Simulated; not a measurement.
# Stack of Hf2CS2 MXene under blue phosphorene, shifted by a third of the diagonal in a perpendicular field, part 3 of 4

Aim: how the stack of Hf2CS2 MXene under blue phosphorene, shifted by a third of the diagonal screens a field along its normal, and what the field does to its bands. A positive field points along +c.

Plane-wave DFT, PBE-D4, built-in PAW (the session's first sound run).

So far, equivalent conductor thickness p/(ε₀AE) (Å): step 9 (response, atoms held) 11.8.

**10. Relaxing in the field, field 0.1 V/Å**

This step: plane-wave DFT, PBE-D4, built-in PAW.

Now the atoms may follow the field. A weak field makes forces of meV/Å to tens of meV/Å, so the force tolerance is set well below the usual one.

Contents of input.yaml:

```yaml
crystal:
  lattice:
    - [3.3775371245, 0.0, 0.0]
    - [-1.6887685623, 2.9250329521, 0.0]
    - [0.0, 0.0, 27.6720876112]
  atoms:
    - { symbol: S, position: [0.3333333333, 0.6666666667, 0.3252374785] }
    - { symbol: Hf, position: [0.6666666667, 0.3333333333, 0.3820586783] }
    - { symbol: C, position: [0.0, 0.0, 0.4299527989] }
    - { symbol: Hf, position: [0.3333333333, 0.6666666667, 0.476956809] }
    - { symbol: S, position: [0.6666666667, 0.3333333333, 0.5344543581] }
    - { symbol: P, position: [0.0, 0.0, 0.6310079562] }
    - { symbol: P, position: [0.6666666667, 0.3333333333, 0.6747625215] }
kpoints:
  mp_grid: { grid: [12, 12, 1] }
hamiltonian:
  xc: pbe
  dispersion: d4
scf:
  occupations: { method: fermi_dirac, width: 0.02585 }
  convergence: { dr2_threshold: 1.0e-10 }
efield:
  axis: 3
  dipole_correction: true
  ramp_position: 0.97
  ramp_width: 0.06
  amplitude: 0.1
relax:
  f_tol: 0.001
  max_steps: 60
output:
  write_potential: true
  write_density: true
  volumetric_format: npy
```

Run with:

```bash
dft run input.yaml --threads 4 --pin off --max-ram 6144MiB --backend cpu --events-out ev --progress --plain --runs-dir out
```

Numbers of over 12 decimals in the logs are rounded to 6 here.

The log of the run:

```text
[...]
Crystal: 7 atoms, lattice volume = 273.384 Å³
Basis set: ecut = 420 eV, 5385 PW (Γ), exchange–correlation on 48×48×384 points (8 copies of the dense FFT grid, shifted against one another)
Bands: 47, of which v1, the nominal top of the filled ones, is band 39 counted from 1 (38 counted from 0)
Symmetry: 6 space group operations
[...]
k-points: 19 of 144 (time reversal used)
[...]
SCF iter   1: F=—  HF=-35020.724858 eV  |F-HF|=—  |Δ(HF+E_count)|=         —  Δρ=5.36e-2  dr2=3.18e1  ethr=3.10e-3  p=0.065 e·Å  D=4.31e-2 V/Å  ΔV_dip=-1.19 eV  dr2_dipole=7.33e0  V_vac-E_F(+/−)=7.54/6.20 eV  ⟨swp⟩=8.0  Hψ=4061  notcnv=0
[...]
SCF iter  15: F=-35016.958460 eV  HF=-35016.958460 eV  |F-HF|=6.55e-11  |Δ(HF+E_count)|=  5.82e-10  Δρ=4.95e-8  dr2=8.91e-12  ethr=1.00e-12  p=0.108 e·Å  D=7.14e-2 V/Å  ΔV_dip=-1.98 eV  dr2_dipole=3.36e-12  V_vac-E_F(+/−)=5.87/5.32 eV  ⟨swp⟩=7.0  Hψ=5027  notcnv=0
SCF 1 converged in 15 iterations: F = -35016.958460 eV  dr2 = 8.91e-12
[...]
relax step   1: F+E_penalty+E_count = -35016.95845969 eV  Δ(F+E_penalty+E_count) = +0.000e0 eV  max|allowed force component| = 2.702e-2 eV/Å  Δτ_max = 0.0000 Å  (15 SCF iters, accepted)
[...]
SCF iter   8: F=-35016.958467 eV  HF=-35016.958467 eV  |F-HF|=2.91e-11  |Δ(HF+E_count)|=   1.67e-9  Δρ=1.15e-7  dr2=6.77e-11  ethr=1.00e-12  p=0.108 e·Å  D=7.17e-2 V/Å  ΔV_dip=-1.99 eV  dr2_dipole=2.20e-11  V_vac-E_F(+/−)=5.87/5.32 eV  ⟨swp⟩=6.1  Hψ=5949  notcnv=0
SCF 2 converged in 8 iterations: F = -35016.958467 eV  dr2 = 6.77e-11
relax step   2: F+E_penalty+E_count = -35016.95846688 eV  Δ(F+E_penalty+E_count) = -7.185e-6 eV  max|allowed force component| = 1.586e-2 eV/Å  Δτ_max = 0.0056 Å  (8 SCF iters, accepted)
SCF iter   1: F=—  HF=-35016.958625 eV  |F-HF|=—  |Δ(HF+E_count)|=         —  Δρ=1.51e-4  dr2=5.40e-5  ethr=7.82e-7  p=0.108 e·Å  D=7.17e-2 V/Å  ΔV_dip=-1.99 eV  dr2_dipole=5.49e-6  V_vac-E_F(+/−)=5.87/5.32 eV  ⟨swp⟩=3.1  Hψ=2009  notcnv=0  defer=48
[...]
SCF iter   8: F=-35016.958483 eV  HF=-35016.958483 eV  |F-HF|=2.84e-10  |Δ(HF+E_count)|=  3.64e-10  Δρ=1.06e-7  dr2=4.58e-11  ethr=1.00e-12  p=0.108 e·Å  D=7.16e-2 V/Å  ΔV_dip=-1.98 eV  dr2_dipole=9.66e-12  V_vac-E_F(+/−)=5.87/5.32 eV  ⟨swp⟩=8.3  Hψ=5683  notcnv=0
SCF 3 converged in 8 iterations: F = -35016.958483 eV  dr2 = 4.58e-11
relax step   3: F+E_penalty+E_count = -35016.95848254 eV  Δ(F+E_penalty+E_count) = -1.566e-5 eV  max|allowed force component| = 2.613e-3 eV/Å  Δτ_max = 0.0039 Å  (8 SCF iters, accepted)
[...]
relax step   4: F+E_penalty+E_count = -35016.95848279 eV  Δ(F+E_penalty+E_count) = -2.569e-7 eV  max|allowed force component| = 1.073e-3 eV/Å  Δτ_max = 0.0002 Å  (6 SCF iters, accepted)
SCF iter   1: F=—  HF=-35016.958627 eV  |F-HF|=—  |Δ(HF+E_count)|=         —  Δρ=5.66e-6  dr2=2.28e-7  ethr=1.18e-9  p=0.108 e·Å  D=7.16e-2 V/Å  ΔV_dip=-1.98 eV  dr2_dipole=5.96e-9  V_vac-E_F(+/−)=5.87/5.32 eV  ⟨swp⟩=2.9  Hψ=1793  notcnv=0  defer=47
[...]
SCF iter   5: F=-35016.958483 eV  HF=-35016.958483 eV  |F-HF|=1.24e-10  |Δ(HF+E_count)|=  7.13e-10  Δρ=8.61e-8  dr2=8.44e-11  ethr=1.00e-12  p=0.108 e·Å  D=7.16e-2 V/Å  ΔV_dip=-1.98 eV  dr2_dipole=6.87e-12  V_vac-E_F(+/−)=5.87/5.32 eV  ⟨swp⟩=6.3  Hψ=5854  notcnv=0
SCF 5 converged in 5 iterations: F = -35016.958483 eV  dr2 = 8.44e-11
relax step   5: F+E_penalty+E_count = -35016.95848286 eV  Δ(F+E_penalty+E_count) = -6.406e-8 eV  max|allowed force component| = 9.074e-5 eV/Å  Δτ_max = 0.0001 Å  (5 SCF iters, accepted)
[...]
the band table was solved once a step of the walk had ended and its energy, with any forces and stress, was formed, with the checks that follow a solve (4777 applications of the Hamiltonian). They found nothing against the state; the energy, forces and stress were not computed again (output.eigenvalues in the input reference)
SCF converged after 5 iterations
Free energy (F): -35016.958483 eV
[...]
Internal energy: -35016.955398 eV  (E = F + TS)
E sigma→0 (E₀):  -35016.956941 eV
Entropy (-TS):   -0.003085 eV (-0.441 meV/atom)
Fermi energy:    2.168434 eV
Dipole field:    D = 0.071608 V/Å  (p = 0.108187 e·Å, saw-weighted, corrected)
Work function:   not extracted (applied field tilts the vacuum); planar V_es + V_field profile in the machine report
[...]
--- Forces (eV/Å), atoms counted from 1 ---
  atom   1  S      0.00000000     0.00000000     0.00000256
  atom   2  Hf    -0.00000000     0.00000000     0.00009045
  atom   3  C     -0.00000000     0.00000000     0.00000636
  atom   4  Hf     0.00000000    -0.00000000    -0.00007526
  atom   5  S     -0.00000000     0.00000000    -0.00003313
  atom   6  P      0.00000000     0.00000000    -0.00003974
  atom   7  P     -0.00000000     0.00000000     0.00004670
  max |Σ_I F_I| component: 2.06e-6 eV/Å
--- Band table (eV; the first three rows and the last of 19) ---
  k-point 0: bands = [... 35 lower, 0.9074, 2.2438, 2.5474, 2.5474, 3.7443, 3.7443, 3.8874, 4.3650, ... 4 higher]
  k-point 1: bands = [... 35 lower, 1.1754, 1.7859, 2.1945, 2.2650, 3.6088, 4.0827, 4.2429, 4.4968, ... 4 higher]
  k-point 2: bands = [... 35 lower, 0.8051, 1.2444, 1.7027, 2.0483, 3.0976, 3.8987, 4.5894, 4.8260, ... 4 higher]
  k-point 18: bands = [... 35 lower, -0.3304, -0.1050, -0.1017, 0.1550, 3.6833, 4.9962, 4.9966, 5.0520, ... 4 higher]
--- Relaxed structure (5 steps of the walk, 5 accepted, 0 SCFs on fresh bases) ---
  F+E_penalty+E_count = -35016.95848286 eV   max|allowed force component| = 9.074e-5 eV/Å
  atoms:
    - { symbol: S, position: [0.333333, 0.666667, 0.325230] }
    - { symbol: Hf, position: [0.666667, 0.333333, 0.382108] }
    - { symbol: C, position: [1.4727241448704375e-17, 7.401525427140855e-17, 0.429951] }
    - { symbol: Hf, position: [0.333333, 0.666667, 0.476980] }
    - { symbol: S, position: [0.666667, 0.333333, 0.534483] }
    - { symbol: P, position: [1.472371477746661e-17, 7.402183512952918e-17, 0.630968] }
    - { symbol: P, position: [0.666667, 0.333333, 0.674711] }
```

It took 28 s on 4 threads of Arm Neoverse V1, shared host; peak memory 0.72 GiB.

No atom moved by 0.005 Å in the relaxation.

This step gave:

| Property | Result |
| --- | --- |
| energy at zero smearing | -35016.9569 eV |
| dipole along the normal | 0.1082 e·Å |

The relaxation took 5 steps and lowered the energy by 2.3e-5 eV; the largest force on the free atoms ends at 9.1e-5 eV/Å.

The dipole is 0.108 e·Å, 0.0621 e·Å from its value without field.

**11. Relaxing in the field, field -0.1 V/Å**

The opposite sign, again from the field-free geometry; the difference of the two cancels what relaxes without a field.

input.yaml: that of step 10 with these lines changed.

```diff
@@ -26,3 +26,3 @@
   ramp_width: 0.06
-  amplitude: 0.1
+  amplitude: -0.1
 relax:
```

The log of the run:

```text
[...]
Crystal: 7 atoms, lattice volume = 273.384 Å³
Basis set: ecut = 420 eV, 5385 PW (Γ), exchange–correlation on 48×48×384 points (8 copies of the dense FFT grid, shifted against one another)
Bands: 47, of which v1, the nominal top of the filled ones, is band 39 counted from 1 (38 counted from 0)
Symmetry: 6 space group operations
[...]
atoms:
    - { symbol: S, position: [0.333333, 0.666667, 0.325146] }
    - { symbol: Hf, position: [0.666667, 0.333333, 0.381980] }
    - { symbol: C, position: [1.472172444445526e-17, 7.402554914149035e-17, 0.429892] }
    - { symbol: Hf, position: [0.333333, 0.666667, 0.476904] }
    - { symbol: S, position: [0.666667, 0.333333, 0.534421] }
    - { symbol: P, position: [1.47413552318148e-17, 7.398891759358058e-17, 0.631156] }
    - { symbol: P, position: [0.666667, 0.333333, 0.674931] }
[key lines of the parts left out:]
SCF converged after 5 iterations
Free energy (F): -35016.949678 eV
Fermi energy:    2.149520 eV
Dipole field:    D = -0.013346 V/Å  (p = -0.020163 e·Å, saw-weighted, corrected)
```

Elapsed: 24 s, on 4 threads; peak memory 0.72 GiB; 93 s of CPU time.

No atom moved by 0.005 Å in the relaxation.

This step gave:

| Quantity | Value |
| --- | --- |
| energy at zero smearing | -35016.9483 eV |
| dipole along the normal | -0.02016 e·Å |

The relaxation took 4 steps and lowered the energy by 1.6e-5 eV; the largest force on the free atoms ends at 3.3e-4 eV/Å.

The dipole is -0.0202 e·Å, -0.0663 e·Å from its value without field.

**12. Response, atoms relaxed**

This step: plane-wave DFT, PBE-D4, built-in PAW; response to a field along the normal, atoms relaxed.

The same analysis on the two relaxed runs holds the ionic part too; their mesh is coarser, so small differences from the held value can come from that.

This step gave:

```yaml
equivalent_conductor_thickness_p_eps_0ae: 11.75 Å
distance_between_the_outer_atoms: 9.679 Å
```

Dipole of the cell against applied field:

```csv
applied field (V/Å),dipole of the cell (e·Å)
-0.1000,-0.0202
0.1000,0.108
```

The local field over applied field oscillates, so the rows of the table below give means over windows of 1 Å about each position, cut where the curve ends. Its maxima inside the range that stand out by 2 % of the span (Å: value): 10.7: -0.00247, 12.3: 0.0586, 15.0: 0.0256, 16.6: 0.140, 18.0: 0.457, 19.7: 0.484. Its minima: 9.8: -0.110, 11.1: -0.0477, 14.0: -0.0854, 15.7: -0.175, 17.0: -0.0126, 18.9: 0.164, 20.3: 0.410.

Local field over the applied field, running mean. From the potentials at -0.1 and 0.1 V/Å; running mean over 2.5 Å. Table of local field over applied field by z; means over each step:

```csv
z (Å),local field over applied field
5,0.998
6,0.978
7,0.881
8,0.532
9,0.202
10,-0.0665
11,-0.0207
12,0.0385
13,0.0182
14,-0.0548
15,-0.0177
16,-0.0533
17,0.0629
18,0.357
19,0.249
20,0.447
21,0.738
22,0.963
23,0.995
```

Electrons, planar mean, per unit field. Table of induced electron density by z:

```csv
z (Å),induced electron density (e/Å³ per V/Å)
5.0,7.6e-6
5.5,2.6e-5
6.0,8.6e-5
6.5,2.6e-4
7.0,6.8e-4
7.5,0.00129
8.0,7.1e-5
8.5,-0.00201
9.0,-9.6e-4
9.5,-9.4e-4
10.0,-0.0518
10.5,-0.0264
11.0,0.0729
11.5,0.00810
12.0,0.00123
12.5,-0.0172
13.0,-0.0368
13.5,0.0447
14.0,0.00906
14.5,0.00105
15.0,0.00124
15.5,0.00391
16.0,0.00381
16.5,0.00729
17.0,0.00437
17.5,0.00760
18.0,0.00285
18.5,-0.00770
19.0,-0.00299
19.5,-0.0127
20.0,-0.00726
20.5,-0.00287
21.0,-0.00106
21.5,-3.9e-4
22.0,-1.4e-4
22.5,-4.9e-5
23.0,-1.7e-5
23.5,-5.6e-6
```

The induced dipole is that of a conductor 11.75 Å thick.

**13. Same geometry, cutoff 420 eV, functional LDA**

This step: plane-wave DFT, LDA, built-in PAW.

The geometry is kept and the functional is LDA; other changes against the main runs: SCF threshold 1.0e-10 → 1.0e-09 eV, k-mesh 18×18×1 → 6×6×1 and no dispersion term, which doesn't act on the electrons.

input.yaml: that of step 11 with these lines changed.

```diff
@@ -14,9 +14,8 @@
 kpoints:
-  mp_grid: { grid: [12, 12, 1] }
+  mp_grid: { grid: [6, 6, 1] }
 hamiltonian:
-  xc: pbe
-  dispersion: d4
+  xc: lda
 scf:
   occupations: { method: fermi_dirac, width: 0.02585 }
-  convergence: { dr2_threshold: 1.0e-10 }
+  convergence: { dr2_threshold: 1.0e-09 }
 efield:
@@ -26,6 +25,3 @@
   ramp_width: 0.06
-  amplitude: -0.1
-relax:
-  f_tol: 0.001
-  max_steps: 60
+  amplitude: 0.1
 output:
```

The log of the run:

```text
[...]
Crystal: 7 atoms, lattice volume = 273.384 Å³
Basis set: ecut = 420 eV, 5385 PW (Γ)
Bands: 47, of which v1, the nominal top of the filled ones, is band 39 counted from 1 (38 counted from 0)
Symmetry: 6 space group operations
[...]
k-points: 7 of 36 (time reversal used)
[...]
SCF iter   1: F=—  HF=-34397.503661 eV  |F-HF|=—  |Δ(HF+E_count)|=         —  Δρ=5.20e-2  dr2=3.82e1  ethr=3.10e-3  p=0.065 e·Å  D=4.31e-2 V/Å  ΔV_dip=-1.19 eV  dr2_dipole=9.82e0  V_vac-E_F(+/−)=7.74/6.40 eV  ⟨swp⟩=8.0  Hψ=1492  notcnv=0
[...]
SCF iter  20: F=-34393.760462 eV  HF=-34393.760462 eV  |F-HF|=2.40e-10  |Δ(HF+E_count)|=  8.00e-11  Δρ=7.91e-8  dr2=1.94e-10  ethr=1.28e-12  p=0.122 e·Å  D=8.07e-2 V/Å  ΔV_dip=-2.23 eV  dr2_dipole=7.36e-11  V_vac-E_F(+/−)=6.03/5.73 eV  ⟨swp⟩=12.4  Hψ=1067  notcnv=0
SCF 1 converged in 20 iterations: F = -34393.760462 eV  dr2 = 1.94e-10
[...]
SCF converged after 20 iterations
Free energy (F): -34393.760462 eV
[...]
Internal energy: -34393.748951 eV  (E = F + TS)
E sigma→0 (E₀):  -34393.754707 eV
Entropy (-TS):   -0.011511 eV (-1.644 meV/atom)
Fermi energy:    1.837964 eV
Dipole field:    D = 0.080724 V/Å  (p = 0.121959 e·Å, saw-weighted, corrected)
Work function:   not extracted (applied field tilts the vacuum); planar V_es + V_field profile in the machine report
[...]
--- Band table (eV; the first three rows and the last of 7) ---
  k-point 0: bands = [... 35 lower, 0.7706, 2.0063, 2.4552, 2.4552, 3.5287, 3.5287, 3.5941, 4.0161, ... 4 higher]
  k-point 1: bands = [... 35 lower, 0.6800, 1.0542, 1.5860, 1.8259, 2.8967, 3.5135, 4.3792, 4.6184, ... 4 higher]
  k-point 2: bands = [... 35 lower, 0.4187, 0.5670, 1.0152, 1.2723, 1.8500, 2.8159, 4.7981, 5.1417, ... 4 higher]
  k-point 6: bands = [... 35 lower, -0.4467, -0.2567, -0.1891, -0.0701, 3.2737, 4.7705, 4.7884, 4.8508, ... 4 higher]
```

Elapsed: 4.3 s, on 4 threads; peak memory 0.63 GiB.

This step gave:

```
energy at zero smearing : -34393.7547 eV
dipole along the normal : 0.1220 e·Å
```

The dipole is 0.122 e·Å.

**14. Same geometry, cutoff 420 eV, functional LDA (run 2)**

The same run in the opposite field.

input.yaml: that of step 13 with these lines changed.

```diff
@@ -25,3 +25,3 @@
   ramp_width: 0.06
-  amplitude: 0.1
+  amplitude: -0.1
 output:
```

The log of the run:

```text
[...]
Crystal: 7 atoms, lattice volume = 273.384 Å³
Basis set: ecut = 420 eV, 5385 PW (Γ)
Bands: 47, of which v1, the nominal top of the filled ones, is band 39 counted from 1 (38 counted from 0)
Symmetry: 6 space group operations
[...]
k-points: 7 of 36 (time reversal used)
[...]
k-point 0: bands = [... 35 lower, 0.7590, 1.9788, 2.4443, 2.4443, 3.5112, 3.5112, 3.5750, 3.9959, ... 4 higher]
  k-point 1: bands = [... 35 lower, 0.6687, 1.0358, 1.5745, 1.8025, 2.8817, 3.4836, 4.3630, 4.6093, ... 4 higher]
  k-point 2: bands = [... 35 lower, 0.4077, 0.5460, 0.9963, 1.2619, 1.8373, 2.7835, 4.7832, 5.1044, ... 4 higher]
  k-point 6: bands = [... 35 lower, -0.4519, -0.2739, -0.1808, -0.0986, 3.2382, 4.7550, 4.7708, 4.8354, ... 4 higher]
[key lines of the parts left out:]
SCF converged after 19 iterations
Free energy (F): -34393.749040 eV
Fermi energy:    1.819896 eV
Dipole field:    D = -0.005134 V/Å  (p = -0.007757 e·Å, saw-weighted, corrected)
```

It took 4.3 s on 4 threads; peak memory 0.63 GiB; 16 s of CPU time.

The dipole is -0.00776 e·Å.

**15. Response at this level**

This step: plane-wave DFT, LDA, built-in PAW; response to a field along the normal, atoms held.

The two signs of the field give the slope at this level.

Numbers from this step:

* equivalent conductor thickness p/(ε₀AE): 11.88 Å
* distance between the outer atoms: 9.672 Å

The induced dipole is that of a conductor 11.88 Å thick.

**16. Same geometry, cutoff 420 eV, functional PBE**

This step: plane-wave DFT, PBE, built-in PAW.

The geometry is kept and the functional is PBE; other changes against the main runs: SCF threshold 1.0e-10 → 1.0e-09 eV, k-mesh 18×18×1 → 6×6×1 and no dispersion term, which doesn't act on the electrons.

input.yaml: that of step 14 with these lines changed.

```diff
@@ -16,3 +16,3 @@
 hamiltonian:
-  xc: lda
+  xc: pbe
 scf:
@@ -25,3 +25,3 @@
   ramp_width: 0.06
-  amplitude: -0.1
+  amplitude: 0.1
 output:
```

The log of the run:

```text
[...]
Crystal: 7 atoms, lattice volume = 273.384 Å³
Basis set: ecut = 420 eV, 5385 PW (Γ)
Bands: 47, of which v1, the nominal top of the filled ones, is band 39 counted from 1 (38 counted from 0)
Symmetry: 6 space group operations
[...]
k-points: 7 of 36 (time reversal used)
[...]
k-point 0: bands = [... 35 lower, 0.9488, 2.2346, 2.6065, 2.6065, 3.7970, 3.7970, 3.9074, 4.3375, ... 4 higher]
  k-point 1: bands = [... 35 lower, 0.8531, 1.2660, 1.7601, 2.0399, 3.1463, 3.8472, 4.6422, 4.8738, ... 4 higher]
  k-point 2: bands = [... 35 lower, 0.5911, 0.7768, 1.2270, 1.4297, 2.0934, 3.1667, 5.0768, 5.4729, ... 4 higher]
  k-point 6: bands = [... 35 lower, -0.2813, -0.0706, -0.0417, 0.1346, 3.6297, 5.0427, 5.0488, 5.1055, ... 4 higher]
[key lines of the parts left out:]
SCF converged after 16 iterations
Free energy (F): -35015.043363 eV
Fermi energy:    2.066616 eV
Dipole field:    D = 0.076480 V/Å  (p = 0.115547 e·Å, saw-weighted, corrected)
```

Elapsed: 4 s, on 4 threads; peak memory 0.64 GiB.

The dipole is 0.116 e·Å.

**17. Same geometry, cutoff 420 eV, functional PBE (run 2)**

The same run in the opposite field.

input.yaml: that of step 16 with these lines changed.

```diff
@@ -25,3 +25,3 @@
   ramp_width: 0.06
-  amplitude: 0.1
+  amplitude: -0.1
 output:
```

The log of the run:

```text
[...]
Crystal: 7 atoms, lattice volume = 273.384 Å³
Basis set: ecut = 420 eV, 5385 PW (Γ)
Bands: 47, of which v1, the nominal top of the filled ones, is band 39 counted from 1 (38 counted from 0)
Symmetry: 6 space group operations
[...]
k-points: 7 of 36 (time reversal used)
[...]
k-point 0: bands = [... 35 lower, 0.9374, 2.2058, 2.5962, 2.5962, 3.7801, 3.7801, 3.8902, 4.3149, ... 4 higher]
  k-point 1: bands = [... 35 lower, 0.8424, 1.2491, 1.7492, 2.0143, 3.1318, 3.8162, 4.6265, 4.8654, ... 4 higher]
  k-point 2: bands = [... 35 lower, 0.5808, 0.7578, 1.2057, 1.4198, 2.0811, 3.1332, 5.0628, 5.4362, ... 4 higher]
  k-point 6: bands = [... 35 lower, -0.2853, -0.0882, -0.0323, 0.1047, 3.5932, 5.0280, 5.0316, 5.0908, ... 4 higher]
[key lines of the parts left out:]
SCF converged after 15 iterations
Free energy (F): -35015.033196 eV
Fermi energy:    2.047662 eV
Dipole field:    D = -0.009172 V/Å  (p = -0.013857 e·Å, saw-weighted, corrected)
```

Elapsed: 3.8 s, on 4 threads; peak memory 0.64 GiB; 14 s of CPU time.

The dipole is -0.0139 e·Å.

**18. Response at this level**

This step: plane-wave DFT, PBE, built-in PAW; response to a field along the normal, atoms held.

The induced dipole is that of a conductor 11.85 Å thick.

**19. Same geometry, cutoff 500 eV, functional r2SCAN**

This step: plane-wave DFT, r2SCAN, built-in PAW.

The geometry is kept and the functional is r2SCAN; other changes against the main runs: SCF threshold 1.0e-10 → 1.0e-09 eV, cutoff 420 → 500, k-mesh 18×18×1 → 6×6×1 and no dispersion term, which doesn't act on the electrons.

input.yaml: that of step 17 with these lines changed.

```diff
@@ -16,3 +16,3 @@
 hamiltonian:
-  xc: pbe
+  xc: r2scan
 scf:
@@ -25,3 +25,3 @@
   ramp_width: 0.06
-  amplitude: -0.1
+  amplitude: 0.1
 output:
```

The log of the run:

```text
[...]
Crystal: 7 atoms, lattice volume = 273.384 Å³
Basis set: ecut = 500 eV, 6953 PW (Γ), exchange–correlation on 100×100×864 points (64 copies of the dense FFT grid, shifted against one another)
Bands: 47, of which v1, the nominal top of the filled ones, is band 39 counted from 1 (38 counted from 0)
Symmetry: 6 space group operations
[...]
k-point 0: bands = [... 35 lower, 0.6270, 2.1087, 2.3112, 2.3112, 3.7457, 3.7457, 3.9629, 4.5956, ... 4 higher]
  k-point 1: bands = [... 35 lower, 0.4890, 1.0220, 1.4596, 1.8946, 3.0915, 4.0082, 4.6152, 4.8794, ... 4 higher]
  k-point 2: bands = [... 35 lower, 0.2146, 0.5018, 1.0634, 1.0843, 2.0095, 3.3118, 5.1176, 5.6595, ... 4 higher]
  k-point 6: bands = [... 35 lower, -0.6283, -0.4544, -0.3967, -0.1148, 3.7490, 5.0751, 5.0757, 5.1242, ... 4 higher]
[key lines of the parts left out:]
SCF converged after 12 iterations
Free energy (F): -35054.521913 eV
Fermi energy:    1.951997 eV
Dipole field:    D = 0.070147 V/Å  (p = 0.105979 e·Å, saw-weighted, corrected)
```

The job ended after 8.8 s (4 threads; peak memory 1.1 GiB; 34 s of CPU time).

The dipole is 0.106 e·Å.

[end of part 3 of 4]

[Logs are printed without paths, hosts, clocks, repeated set-up lines and the standing remarks that a program may print on its own settings, such as how far it seeks lower states.]

[Hosts, paths, dates, database ids (printed as entryN), source tags and the programs' standing remarks are cut or masked in the printed files.]

[Maps of the electrostatic potential energy from the program leave out the sawtooth potential of an applied field or a dipole correction, so their vacuum need not be flat; planar profiles and work functions include it.]
